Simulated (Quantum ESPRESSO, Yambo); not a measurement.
An input for Yambo 5.3.0 (AlN (honeycomb monolayer)):

```
optics
bss
bse
em1s
dipoles
rim_cut
rim_w
RandQpts= 3000000
RandGvec= 100 RL
CUTGeo= "slab z"
RandGvecW= 9 RL
Chimod= "HARTREE"
BSKmod= "SEX"
BSEmod= "resonant"
BSSmod= "d"
BSENGexx= 20 Ry
BSENGBlk= 4 Ry
% BSEQptR
 1 | 1 |
%
% BSEBands
 3 | 5 |
%
% BEnRange
 0 | 8 | eV
%
% BDmRange
 0.05 | 0.05 | eV
%
BEnSteps= 161
% BLongDir
 1 | 0 | 0 |
%
% BndsRnXs
 1 | 18 |
%
NGsBlkXs= 4 Ry
% LongDrXs
 1 | 1 | 0 |
%
% KfnQP_E
 2.045 | 1.0 | 1.0 |
%
WRbsWF
FFTGvecs= 32 Ry
```

```sh
OMP_NUM_THREADS=2 mpirun -n 4 yambo -F bse4.in -J bse4 -C bse4 > bse4.log
```

The stored states that it reads are on a 9×9×1 mesh. The cell holds 2 atoms: 1 Al and 1 N. Cell: a = 3.127 Å, b = 3.127 Å, c = 14.000 Å, α = 90.0°, β = 90.0°, γ = 120.0°. Vacuum lies along c.

Q: How long will it take on 4 MPI ranks of Intel Xeon 6975P-C (Granite Rapids), shared host, and how much memory?

It took 25 s; on shared hardware allow 12 s to 50 s. Peak host memory was 2.2 GiB.

The matrix is small, so building the kernel's matrix elements and any screening outweighs its diagonalisation.

[Paths, hosts, dates, memory and timing lines, banners, echoed tables and standing remarks are left out of the program output.]

[Logs are printed without paths, hosts, clocks, repeated set-up lines and the standing remarks that a program may print on its own settings, such as how far it seeks lower states.]

[Runs of the session that timed out or met a known fault of the program may be left out.]

[Hosts, paths, dates, database ids (printed as entryN), source tags and the programs' standing remarks are cut or masked in the printed files.]

[This study's Quantum ESPRESSO runs used version 7.5.]
